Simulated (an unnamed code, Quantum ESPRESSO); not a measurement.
## KNaICl (P4/mmm): modes at Γ and the response to a field

Which modes does KNaICl (P4/mmm) have at the zone centre?

Method: DFT PBEsol, scalar-relativistic, plane waves, PseudoDojo norm-conserving pseudopotentials, in Quantum ESPRESSO 7.5.

## Step 1: Set-up

The structure is tetragonal, space group P4/mmm (No. 123). The conventional cell has a = 4.510 Å, b = 4.510 Å, c = 6.819 Å, α = 90.00°, β = 90.00°, γ = 90.00°. Nearest to K lie 4 Cl at 3.19 Å and 2 I at 3.41 Å. Nearest to Na lie 4 I at 3.19 Å and 2 Cl at 3.41 Å. I has 4 Na at 3.19 Å and 2 K at 3.41 Å nearest. Cl has 4 K at 3.19 Å and 2 Na at 3.41 Å nearest. Farther neighbours and most contacts between anions are not listed.

## Step 2: A first look

A cheap run with smearing and empty bands tells whether the crystal has a gap, which decides between fixed occupations and smearing later on.

Input file probe.in:

```
&CONTROL
  calculation = 'scf'
  prefix      = 'x'
  outdir      = './tmp'
  pseudo_dir  = './pseudo'
  tprnfor     = .true.
  tstress     = .true.
  verbosity   = 'high'
/
&SYSTEM
  ibrav       = 0
  nat         = 4
  ntyp        = 4
  ecutwfc     = 76.0
  occupations = 'smearing'
  smearing    = 'gaussian'
  degauss     = 0.01
/
&ELECTRONS
  conv_thr         = 1.0d-07
  mixing_beta      = 0.7
  electron_maxstep = 100
/
ATOMIC_SPECIES
 K      39.0983  K.upf
 Na     22.9898  Na.upf
 I     126.9045  I.upf
 Cl     35.4500  Cl.upf
CELL_PARAMETERS angstrom
     4.510400000    0.000000000    0.000000000
     0.000000000    4.510400000    0.000000000
     0.000000000    0.000000000    6.819064000
ATOMIC_POSITIONS crystal
 K      0.500000000   0.500000000   0.500000000
 Na     0.000000000   0.000000000   0.000000000
 I      0.500000000   0.500000000   0.000000000
 Cl     0.000000000   0.000000000   0.500000000
K_POINTS automatic
 4 4 4 0 0 0
```

On the command line:

```sh
> OMP_NUM_THREADS=1 mpirun -n 4 pw.x -nk 4 -in probe.in > probe.out
```

Output:

```text
[banners, grids, parts of the stress and lines that vanish by symmetry left out]
Program PWSCF v.7.5
     Message from routine setup:
     using ibrav=0 with symmetry is DISCOURAGED, use correct ibrav instead
[...]
kinetic-energy cutoff     =      76.0000  Ry
     charge density cutoff     =     304.0000  Ry
     scf convergence threshold =      1.0E-07
[...]
Exchange-correlation= PBESOL
                           (   1   4  10   8   0   0   0)
[...]
16 Sym. Ops., with inversion, found
[...]
(     0          1          0      )
                  (     0          0          1      )
[...]
(  0.0000000  1.0000000  0.0000000 )
                  (  0.0000000  0.0000000  1.0000000 )
[...]
(     0         -1          0      )
                  (     0          0          1      )
[...]
(     0          0         -1      )
[...]
( -1.0000000  0.0000000  0.0000000 )
                  (  0.0000000  0.0000000 -1.0000000 )
[...]
number of k points=    18  Gaussian smearing, width (Ry)=  0.0100
[...]
End of self-consistent calculation
[...]
the Fermi energy is     3.0461 ev
!    total energy              =    -210.33568431 Ry
[...]
convergence has been achieved in   7 iterations
[...]
atom    1 type  1   force =     0.00000000    0.00000000    0.00000000
     atom    2 type  2   force =     0.00000000    0.00000000    0.00000000
     atom    3 type  3   force =     0.00000000    0.00000000    0.00000000
     atom    4 type  4   force =     0.00000000    0.00000000    0.00000000
[...]
Total force =     0.000000     Total SCF correction =     0.000000
[...]
total   stress  (Ry/bohr**3)                   (kbar)     P=       -9.27
[...]
XML data file, charge density, pseudopotentials, collected wavefunctions

   JOB DONE.
```

The job ended after 16 s (4 MPI ranks of Arm Neoverse V1, shared host; 65 s of CPU time).

Numbers from this step:

```yaml
volume_per_atom: 34.68 Å³
pressure: -0.9267 GPa
gap_on_the_k_mesh: 3.894 eV
```

A gap of 3.9 eV opens on this mesh, so the crystal is taken as an insulator; the start stands at -0.93 GPa.

## Step 3: Relaxing the cell and atoms

Frequencies change by per cents with a per cent of volume, so the structure is first brought to rest at this level of theory.

Input file relax.in:

```
&CONTROL
  calculation   = 'vc-relax'
  prefix        = 'x'
  outdir        = './tmp'
  pseudo_dir    = './pseudo'
  tprnfor       = .true.
  tstress       = .true.
  forc_conv_thr = 2.0d-05
  etot_conv_thr = 1.0d-07
  nstep         = 40
/
&SYSTEM
  ibrav       = 0
  nat         = 4
  ntyp        = 4
  ecutwfc     = 76.0
  occupations = 'fixed'
  nbnd        = 18
/
&ELECTRONS
  conv_thr         = 1.0d-11
  mixing_beta      = 0.7
  electron_maxstep = 100
/
&IONS
/
&CELL
  press_conv_thr = 0.1
/
ATOMIC_SPECIES
 K      39.0983  K.upf
 Na     22.9898  Na.upf
 I     126.9045  I.upf
 Cl     35.4500  Cl.upf
CELL_PARAMETERS angstrom
     4.510400000    0.000000000    0.000000000
     0.000000000    4.510400000    0.000000000
     0.000000000    0.000000000    6.819064000
ATOMIC_POSITIONS crystal
 K      0.500000000   0.500000000   0.500000000
 Na     0.000000000   0.000000000   0.000000000
 I      0.500000000   0.500000000   0.000000000
 Cl     0.000000000   0.000000000   0.500000000
K_POINTS automatic
 4 4 4 0 0 0
```

On the command line:

```sh
> OMP_NUM_THREADS=1 mpirun -n 4 pw.x -nk 4 -in relax.in > relax.out
```

Output:

```text
[banners, grids, parts of the stress and lines that vanish by symmetry left out]
[banner, memory and clock lines left out]
Program PWSCF v.7.5

[...]
kinetic-energy cutoff     =      76.0000  Ry
     charge density cutoff     =     304.0000  Ry
     scf convergence threshold =      1.0E-11
[...]
energy convergence thresh.=      1.0E-07
     force convergence thresh. =      2.0E-05
     press convergence thresh. =      1.0E-01
     Exchange-correlation= PBESOL
                           (   1   4  10   8   0   0   0)
[...]
16 Sym. Ops., with inversion, found
[...]
number of k points=    18
[...]
End of self-consistent calculation
[...]
highest occupied, lowest unoccupied level (ev):     0.8809    4.7755
!    total energy              =    -210.33568431 Ry
[...]
convergence has been achieved in  10 iterations
[...]
atom    1 type  1   force =     0.00000000    0.00000000    0.00000000
     atom    2 type  2   force =     0.00000000    0.00000000    0.00000000
     atom    3 type  3   force =     0.00000000    0.00000000    0.00000000
     atom    4 type  4   force =     0.00000000    0.00000000    0.00000000
     Total force =     0.000000     Total SCF correction =     0.000000
[...]
total   stress  (Ry/bohr**3)                   (kbar)     P=       -9.26
[...]
number of bfgs steps    =   0
[...]
CELL_PARAMETERS (angstrom)
[...]
ATOMIC_POSITIONS (crystal)
K                0.5000000000        0.5000000000        0.5000000000
Na               0.0000000000        0.0000000000        0.0000000000
I                0.5000000000        0.5000000000        0.0000000000
Cl               0.0000000000        0.0000000000        0.5000000000
[...]
New effective cutoffs (rho, wfc):  304.75   76.24
[...]
End of self-consistent calculation
[...]
highest occupied, lowest unoccupied level (ev):     0.9143    4.8188
!    total energy              =    -210.33595368 Ry
[...]
convergence has been achieved in   6 iterations
[...]
atom    1 type  1   force =     0.00000000    0.00000000    0.00000000
     atom    2 type  2   force =     0.00000000    0.00000000    0.00000000
     atom    3 type  3   force =     0.00000000    0.00000000    0.00000000
     atom    4 type  4   force =     0.00000000    0.00000000    0.00000000
     Total force =     0.000000     Total SCF correction =     0.000000
[...]
total   stress  (Ry/bohr**3)                   (kbar)     P=       -8.58
[...]
number of bfgs steps    =   1
[...]
WARNING: bfgs curvature condition failed, Theta= 0.867
[...]
CELL_PARAMETERS (angstrom)
[...]
ATOMIC_POSITIONS (crystal)
[...]
New effective cutoffs (rho, wfc):  306.27   76.63
[...]
End of self-consistent calculation
[...]
highest occupied, lowest unoccupied level (ev):     0.9650    4.8847
!    total energy              =    -210.33631820 Ry
[...]
convergence has been achieved in   8 iterations
[...]
atom    1 type  1   force =     0.00000000    0.00000000    0.00000000
     atom    2 type  2   force =     0.00000000    0.00000000    0.00000000
     atom    3 type  3   force =     0.00000000    0.00000000    0.00000000
     atom    4 type  4   force =     0.00000000    0.00000000    0.00000000
     Total force =     0.000000     Total SCF correction =     0.000000
[...]
number of bfgs steps    =   8
[...]
highest occupied, lowest unoccupied level (ev):     1.2990    5.3193
!    total energy              =    -210.33744822 Ry
[...]
convergence has been achieved in   7 iterations
[...]
Total force =     0.000000     Total SCF correction =     0.000000
[...]
total   stress  (Ry/bohr**3)                   (kbar)     P=       -0.26
[...]
number of bfgs steps    =   9
[...]
highest occupied, lowest unoccupied level (ev):     1.3048    5.3270
!    total energy              =    -210.33745185 Ry
[...]
convergence has been achieved in   7 iterations
[...]
Total force =     0.000000     Total SCF correction =     0.000000
[...]
total   stress  (Ry/bohr**3)                   (kbar)     P=       -0.16
[...]
number of bfgs steps    =  10
[...]
New effective cutoffs (rho, wfc):  317.04   79.39
[...]
highest occupied, lowest unoccupied level (ev):     1.3096    5.3332
!    total energy              =    -210.33745232 Ry
[...]
convergence has been achieved in   6 iterations
[...]
Total force =     0.000000     Total SCF correction =     0.000000
[...]
total   stress  (Ry/bohr**3)                   (kbar)     P=       -0.06
[...]
number of bfgs steps    =  11
[...]
CELL_PARAMETERS (angstrom)
[...]
ATOMIC_POSITIONS (crystal)
[...]
New effective cutoffs (rho, wfc):  317.09   79.40
[...]
End of self-consistent calculation
[...]
highest occupied, lowest unoccupied level (ev):     1.3116    5.3359
!    total energy              =    -210.33745239 Ry
[...]
convergence has been achieved in   5 iterations
[...]
atom    1 type  1   force =     0.00000000    0.00000000    0.00000000
     atom    2 type  2   force =     0.00000000    0.00000000    0.00000000
     atom    3 type  3   force =     0.00000000    0.00000000    0.00000000
     atom    4 type  4   force =     0.00000000    0.00000000    0.00000000
     Total force =     0.000000     Total SCF correction =     0.000000
[...]
total   stress  (Ry/bohr**3)                   (kbar)     P=       -0.01
[...]
bfgs converged in  13 scf cycles and  12 bfgs steps
[...]
End of BFGS Geometry Optimization
     Final enthalpy           =    -210.3374523872 Ry
     File ./tmp/x.bfgs deleted, as requested
[...]
CELL_PARAMETERS (angstrom)
[...]
ATOMIC_POSITIONS (crystal)
[...]
I                0.5000000000        0.5000000000        0.0000000000
Cl               0.0000000000        0.0000000000        0.5000000000
[...]
Final scf calculation at the relaxed structure.
[...]
kinetic-energy cutoff     =      76.0000  Ry
     charge density cutoff     =     304.0000  Ry
     scf convergence threshold =      1.0E-13
[...]
press convergence thresh. =      1.0E-01
     Exchange-correlation= PBESOL
                           (   1   4  10   8   0   0   0)
[...]
16 Sym. Ops., with inversion, found
[...]
number of k points=    18
[...]
c_bands:  1 eigenvalues not converged
     c_bands:  1 eigenvalues not converged
     c_bands:  1 eigenvalues not converged
[...]
End of self-consistent calculation
[...]
highest occupied, lowest unoccupied level (ev):     1.3117    5.3359
!    total energy              =    -210.33721383 Ry
[...]
convergence has been achieved in  11 iterations
[...]
atom    1 type  1   force =     0.00000000    0.00000000    0.00000000
     atom    2 type  2   force =     0.00000000    0.00000000    0.00000000
     atom    3 type  3   force =     0.00000000    0.00000000    0.00000000
     atom    4 type  4   force =     0.00000000    0.00000000    0.00000000
     Total force =     0.000000     Total SCF correction =     0.000000
[...]
total   stress  (Ry/bohr**3)                   (kbar)     P=       -0.69
[...]
XML data file, charge density, pseudopotentials, collected wavefunctions
```

Wall time 3 min (4 MPI ranks); 12 min of CPU time.

The steps of the relaxation:

```csv
step,energy less that of the first step (eV),largest force (eV/Å),pressure (GPa),volume (Å³)
1,0.0000,0.0000,-0.93,138.73
2,-0.0037,0.0000,-0.86,138.07
3,-0.0086,0.0000,-0.75,137.09
4,-0.0148,0.0000,-0.59,135.62
5,-0.0212,0.0000,-0.33,133.42
6,-0.0238,0.0000,0.01,130.77
7,-0.0238,0.0000,0.00,130.89
8,-0.0239,0.0000,-0.02,130.97
9,-0.0239,0.0000,-0.03,131.01
10,-0.0240,0.0000,-0.03,130.98
11,-0.0240,0.0000,-0.02,130.86
12,-0.0241,0.0000,-0.01,130.77
13,-0.0241,0.0000,0.00,130.74
14,-0.0208,0.0000,-0.07,130.74
```

| conventional cell, symmetrised | before | after | change |
| --- | --- | --- | --- |
| a (Å) | 4.510 | 4.427 | -1.8 % |
| b (Å) | 4.510 | 4.427 | -1.8 % |
| c (Å) | 6.819 | 6.671 | -2.2 % |
| volume (Å³/atom) | 34.68 | 32.68 | -5.8 % |

The last row of the table of steps is pw.x's closing run on a basis chosen anew for the final cell, so its energy can jump.

Read from the output:

```
volume per atom   : 32.68 Å³
pressure          : -0.06933 GPa
gap on the k-mesh : 4.024 eV
```

The volume changes by -5.8 % from the cell with which this run began.

## Step 4: Self-consistent run for the response

Perturbation theory inherits every error of the wavefunctions, so the threshold is set near the limit of the arithmetic. With a gap, occupations are fixed, which also allows the response to an electric field.

Input file scf.in:

```
&CONTROL
  calculation = 'scf'
  prefix      = 'x'
  outdir      = './tmp'
  pseudo_dir  = './pseudo'
  tprnfor     = .true.
  tstress     = .true.
/
&SYSTEM
  ibrav       = 0
  nat         = 4
  ntyp        = 4
  ecutwfc     = 76.0
  occupations = 'fixed'
  nbnd        = 18
/
&ELECTRONS
  conv_thr         = 1.0d-12
  mixing_beta      = 0.7
  electron_maxstep = 100
/
ATOMIC_SPECIES
 K      39.0983  K.upf
 Na     22.9898  Na.upf
 I     126.9045  I.upf
 Cl     35.4500  Cl.upf
CELL_PARAMETERS angstrom
     4.427060835    0.000000000    0.000000000
     0.000000000    4.427060835    0.000000000
     0.000000000    0.000000000    6.670723747
ATOMIC_POSITIONS crystal
 K      0.500000000   0.500000000   0.500000000
 Na     0.000000000   0.000000000   0.000000000
 I      0.500000000   0.500000000   0.000000000
 Cl     0.000000000   0.000000000   0.500000000
K_POINTS automatic
 4 4 4 0 0 0
```

On the command line:

```sh
> OMP_NUM_THREADS=1 mpirun -n 4 pw.x -nk 4 -in scf.in > scf.out
```

Output:

```text
[banners, grids, parts of the stress and lines that vanish by symmetry left out]
[banner, memory and clock lines left out]
Program PWSCF v.7.5

[...]
kinetic-energy cutoff     =      76.0000  Ry
     charge density cutoff     =     304.0000  Ry
     scf convergence threshold =      1.0E-12
[...]
Exchange-correlation= PBESOL
                           (   1   4  10   8   0   0   0)
[...]
16 Sym. Ops., with inversion, found
[...]
number of k points=    18
[...]
End of self-consistent calculation
[...]
highest occupied, lowest unoccupied level (ev):     1.3117    5.3359
!    total energy              =    -210.33721383 Ry
[...]
convergence has been achieved in  11 iterations
[...]
atom    1 type  1   force =     0.00000000    0.00000000    0.00000000
     atom    2 type  2   force =     0.00000000    0.00000000    0.00000000
     atom    3 type  3   force =     0.00000000    0.00000000    0.00000000
     atom    4 type  4   force =     0.00000000    0.00000000    0.00000000
     Total force =     0.000000     Total SCF correction =     0.000000
[...]
total   stress  (Ry/bohr**3)                   (kbar)     P=       -0.69
[...]
XML data file, charge density, pseudopotentials, collected wavefunctions
```

Run time: 20 s. Hardware: 4 MPI ranks.

The cell stands at -0.069 GPa, close enough for phonons.

(Part 1 of 4 ends here.)

[Host names and launcher messages were left out of these logs when they were recorded.]

[Logs are printed without paths, hosts, clocks, repeated set-up lines and the standing remarks that a program may print on its own settings, such as how far it seeks lower states.]

[Hosts, paths, dates, database ids (printed as entryN), source tags and the programs' standing remarks are cut or masked in the printed files.]
